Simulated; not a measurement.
G0W0 rungs for BN (honeycomb monolayer).

The cell holds 2 atoms: 1 B and 1 N. Cell: a = 2.511 Å, b = 2.511 Å, c = 23.200 Å, α = 90.0°, β = 90.0°, γ = 120.0°. Vacuum lies along c.

```
B N
1.0
     2.51136    0.00000    0.00000
    -1.25568    2.17490    0.00000
     0.00000    0.00000   23.20000
B N
1 1
Direct
  0.33333 0.66667 0.50000
  0.66667 0.33333 0.50000
```

The structure was relaxed with PBE. The runs that relaxed it are not among those shown.

Runs so far (start PBE, PAW set soft_1 files, 12×12×1 mesh). Times are wall times on 1 × NVIDIA H100 80GB HBM3 (shared by 6 runs) with 3 threads of AMD EPYC 7R13 (Zen 3), shared host, good to a factor of about two.

```
bands summed  cutoff (eV)  gap on the mesh (eV)  time
          58           33                 6.097  14 s
         158           66                 6.308  21 s
         335          110                 6.579  36 s
```

Question: What should the next rung give, with 613 bands and screening to 165 eV, and where is the limit?

The error falls about as one over the bands when the cutoff rises with them. A line through the two highest rungs given predicts 6.689 eV; the run gave 6.758 eV, a miss of 0.069 eV, so the law fails here: the steps don't follow it yet. The two highest rungs put the limit near 6.972 eV, the pair below near 6.821 eV; neither can be trusted until a further rung is run.

Gaps are over the mesh's points; an edge off the mesh would be missed. Limits: not at the basis limit; coarse mesh for a sheet.

[Paths, hosts, dates, memory and timing lines, banners, echoed tables and standing remarks are left out of the program output.]

[Logs are printed without paths, hosts, clocks, repeated set-up lines and the standing remarks that a program may print on its own settings, such as how far it seeks lower states.]

[Runs of the session that timed out or met a known fault of the program may be left out.]

[Cells called generated may have been cut or substituted from an entry of the Crystallography Open Database or the Materials Project.]

[Hosts, paths, dates, database ids (printed as entryN), source tags and the programs' standing remarks are cut or masked in the printed files.]
